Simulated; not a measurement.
# BiAs (buckled honeycomb monolayer): band edges against the vacuum level, part 2 of 2

How far do hybrids and GW move each band edge of BiAs (buckled honeycomb monolayer) on an absolute scale?

Density functionals and G0W0, plane waves, PAW, Coulomb interaction cut off across the vacuum. Known limits of the many-body steps: not at the basis limit; coarse mesh for a sheet; no spin-orbit coupling.

So far. Step 5 (PBE0, 3×3×1 mesh): The gap stands +1.42 eV against PBEsol. Step 6 (G0W0@PBEsol, 127 bands, 6×6×1 mesh): The gap on the mesh goes from 1.12 eV to 1.57 eV, a correction of +0.45 eV, though a band edge has moved to another state.

## (7) G0W0@PBEsol, 332 bands, 6×6×1 mesh

Level of this step: G0W0 on PBEsol, plane waves, PAW; PAW set soft_1.

Bands and screening cutoff are moved together, since each hides the error of the other.

input.yaml

```yaml
crystal:
  lattice:
    - [3.9304314177, 0.0, 0.0]
    - [-1.9652157088, 3.4038534556, 0.0]
    - [0.0, 0.0, 26.3]
  atoms:
    - { symbol: As, position: [0.3333333333, 0.6666666667, 0.4706278333] }
    - { symbol: Bi, position: [0.6666666667, 0.3333333333, 0.5293721667] }
  periodic: [true, true, false]
kpoints:
  mp_grid: { grid: [6, 6, 1] }
hamiltonian:
  xc: pbesol
  pseudopotentials: { kind: paw, paw: { folder: soft_1 }, xc_functional: pbe }
scf:
  occupations: { method: fixed }
gw:
  n_empty_bands: 317
  ecut_chi: 54.0
  qp_bands: [v2, c2]
  qp_kpoints: band_edges
  screening: { model: contour_deformation }
```

Run with:

```bash
> dft run input.yaml --threads 4 --pin off --max-ram 17510MiB --backend cpu --events-out ev --progress --plain --runs-dir out
```

Numbers of over 12 decimals in the logs are rounded to 6 here.

The log of the run:

```text
[...]
Crystal: 2 atoms, lattice volume = 351.858 Å³
Basis set: ecut = 420 eV, 6951 PW (Γ)
Bands: 19, of which v1, the nominal top of the filled ones, is band 15 counted from 1 (14 counted from 0)
Symmetry: 6 space group operations
[...]
k-points: 7 of 36 (time reversal used)
[...]
1    17     -1.5826    -8.1423    -3.3642   -11.9820  0.7070    -1.0824    -1.1069  root
[...]
6    14     -6.8717   -14.9848     1.9781   -12.7530  0.6340    -7.1320    -7.1254  root
     6    15     -6.7282   -14.9004     1.7909   -12.8121  0.6585    -7.0332    -7.0255  root
     6    16     -3.1694    -7.4370    -3.0324   -10.8483  0.6990    -2.7796    -2.7905  root
     6    17     -1.3247    -7.3814    -3.7327   -11.5135  0.6538    -0.9127    -0.9254  root
[key lines of the parts left out:]
SCF converged after 10 iterations
Free energy (F): -17057.076472 eV
Fermi energy:    -4.768718 eV
```

The job ended after 46 s (4 threads of Intel Xeon 6975P-C (Granite Rapids), shared host; peak memory 3 GiB; 2.9 min of CPU time).

This step gave:

```yaml
bands_summed: 332
plane_waves_in_the_screening_matrix: 337
g0w0_gap_on_the_mesh: 1.739 eV
k_of_the_valence_top: 0, 0, 0
k_of_the_conduction_bottom: 0, 0.3333, 0
starting_gap_on_the_mesh: 1.118 eV
least_direct_g0w0_gap_on_the_computed_points: 1.755 eV
```

Against the run with 6×6×1 mesh, 112 empty bands, screening to 27 eV, PAW set soft_1 files, the gap moves by +0.17 eV.

## (8) G0W0@PBEsol, 697 bands, 6×6×1 mesh

Changes to input.yaml since step 7:

```diff
@@ -16,5 +16,6 @@
   occupations: { method: fixed }
+  convergence: { dr2_threshold: 1.0e-10 }
 gw:
-  n_empty_bands: 317
-  ecut_chi: 54.0
+  n_empty_bands: 682
+  ecut_chi: 90.0
   qp_bands: [v2, c2]
```

The log of the run:

```text
[...]
Crystal: 2 atoms, lattice volume = 351.858 Å³
Basis set: ecut = 420 eV, 6951 PW (Γ)
Bands: 19, of which v1, the nominal top of the filled ones, is band 15 counted from 1 (14 counted from 0)
Symmetry: 6 space group operations
[...]
k-points: 7 of 36 (time reversal used)
[...]
1    17     -1.5827    -8.1423    -3.5341   -11.9821  0.7023    -1.2690    -1.2770  root
[...]
6    14     -6.8719   -14.9848     1.8127   -12.7530  0.6318    -7.3079    -7.2910  root
     6    15     -6.7284   -14.9004     1.6210   -12.8121  0.6570    -7.2153    -7.1957  root
     6    16     -3.1696    -7.4370    -3.1594   -10.8483  0.6980    -2.9133    -2.9177  root
     6    17     -1.3249    -7.3815    -3.8773   -11.5136  0.6522    -1.0645    -1.0702  root
[key lines of the parts left out:]
SCF converged after 13 iterations
Free energy (F): -17057.076472 eV
Fermi energy:    -4.768903 eV
```

Run time: 3.6 min. Hardware: 4 threads; peak memory 8.3 GiB; 14 min of CPU time.

This step gave:

```
bands summed                                 : 697
plane waves in the screening matrix          : 611
G0W0 gap on the mesh                         : 1.830 eV
k of the valence top                         : 0, 0, 0
k of the conduction bottom                   : 0, 0, 0
starting gap on the mesh                     : 1.118 eV
least direct G0W0 gap on the computed points : 1.830 eV
```

Against the run with 6×6×1 mesh, 317 empty bands, screening to 54 eV, PAW set soft_1 files, the gap moves by +0.09 eV.

## (9) G0W0@PBEsol, 1268 bands, 6×6×1 mesh

Changes to input.yaml since step 8:

```diff
@@ -16,6 +16,5 @@
   occupations: { method: fixed }
-  convergence: { dr2_threshold: 1.0e-10 }
 gw:
-  n_empty_bands: 682
-  ecut_chi: 90.0
+  n_empty_bands: 1253
+  ecut_chi: 135.0
   qp_bands: [v2, c2]
```

The log of the run:

```text
[...]
Crystal: 2 atoms, lattice volume = 351.858 Å³
Basis set: ecut = 420 eV, 6951 PW (Γ)
Bands: 19, of which v1, the nominal top of the filled ones, is band 15 counted from 1 (14 counted from 0)
Symmetry: 6 space group operations
[...]
k-points: 7 of 36 (time reversal used)
[...]
1    17     -1.5826    -8.1423    -3.6395   -11.9820  0.7002    -1.3798    -1.3823  root
[...]
6    14     -6.8717   -14.9848     1.7214   -12.7530  0.6314    -7.4033    -7.3820  root
     6    15     -6.7282   -14.9004     1.5259   -12.8121  0.6567    -7.3199    -7.2906  root
     6    16     -3.1694    -7.4370    -3.2327   -10.8483  0.6977    -2.9887    -2.9908  root
     6    17     -1.3247    -7.3814    -3.9618   -11.5135  0.6532    -1.1520    -1.1545  root
[key lines of the parts left out:]
SCF converged after 10 iterations
Free energy (F): -17057.076472 eV
Fermi energy:    -4.768718 eV
```

Wall time 16 min (4 threads); peak memory 9.9 GiB; 60 min of CPU time.

Numbers from this step:

```yaml
bands_summed: 1268
plane_waves_in_the_screening_matrix: 1285
g0w0_gap_on_the_mesh: 1.835 eV
k_of_the_valence_top: 0, 0, 0
k_of_the_conduction_bottom: 0, 0, 0
starting_gap_on_the_mesh: 1.118 eV
least_direct_g0w0_gap_on_the_computed_points: 1.835 eV
```

Against the run with 6×6×1 mesh, 682 empty bands, screening to 90 eV, PAW set soft_1 files, the gap moves by +0.005 eV.

## (10) Edges on one scale

Energies in eV below the vacuum level of the top face. Times are wall times on 4 threads of Intel Xeon 6975P-C (Granite Rapids), shared host, good to a factor of about two.

| level | mesh | ionisation potential | electron affinity | difference | time |
| --- | --- | --- | --- | --- | --- |
| PBEsol | 6×6×1 | 4.30 | 3.18 | 1.12 | 2.1 s |
| r2SCAN | 6×6×1 | 4.40 | 2.89 | 1.52 | 3.5 s |
| HSE06 | 3×3×1 | 4.40 | 2.55 | 1.85 | 12 s |
| PBE0 | 3×3×1 | 4.75 | 2.21 | 2.54 | 11 s |
| G0W0@PBEsol, 127 bands | 6×6×1 | 4.07 | 2.50 | 1.57 | 11 s |
| G0W0@PBEsol, 332 bands | 6×6×1 | 4.42 | 2.68 | 1.74 | 46 s |
| G0W0@PBEsol, 697 bands | 6×6×1 | 4.66 | 2.83 | 1.83 | 3.6 min |
| G0W0@PBEsol, 1268 bands | 6×6×1 | 4.79 | 2.95 | 1.84 | 16 min |

## (11) What came out

| Quantity | Value |
| --- | --- |
| PBEsol | IP 4.30 eV, EA 3.18 eV |
| r2SCAN | IP 4.40 eV, EA 2.89 eV |
| HSE06 | IP 4.40 eV, EA 2.55 eV |
| PBE0 | IP 4.75 eV, EA 2.21 eV |
| G0W0@PBEsol, 1268 bands (short of the band limit) | IP 4.79 eV, EA 2.95 eV |
| estimated G0W0 limit | IP 4.94 eV, EA 3.09 eV |
| known limits | not at the basis limit; coarse mesh for a sheet; no spin-orbit coupling |

In words: From 127 to 1268 bands the ionisation potential grows by +0.71 eV while the gap changes by +0.27 eV. A line in one over the bands estimates limits of 4.94 eV and 3.09 eV; the pair below gives 4.88 eV for the first, so the estimate is still climbing and is likely low. Against PBEsol, G0W0 at that limit moves the valence edge by −0.64 eV and the conduction edge by +0.08 eV. The sheet has a dipole: the vacuum levels of its two faces differ (by 0.94 eV in one of the runs), so the bottom face's values shift. Absolute G0W0 levels, the valence edge above all, usually converge more slowly with bands than the gap, and all values hold for this one mesh. Where an edge is built on 6p states of lead, bismuth or thallium, scalar-relativistic gaps usually stand too wide, by a few tenths to over one eV. The mesh in the plane is coarse for a sheet; gap and any exciton binding can still move on denser ones. The many-body steps are scalar-relativistic: spin-orbit coupling is not in them.

[Paths, hosts, dates, memory and timing lines, banners, echoed tables and standing remarks are left out of the program output.]

[Logs are printed without paths, hosts, clocks, repeated set-up lines and the standing remarks that a program may print on its own settings, such as how far it seeks lower states.]

[Runs of the session that timed out or met a known fault of the program may be left out.]

[Cells called generated may have been cut or substituted from an entry of the Crystallography Open Database or the Materials Project.]

[Hosts, paths, dates, database ids (printed as entryN), source tags and the programs' standing remarks are cut or masked in the printed files.]
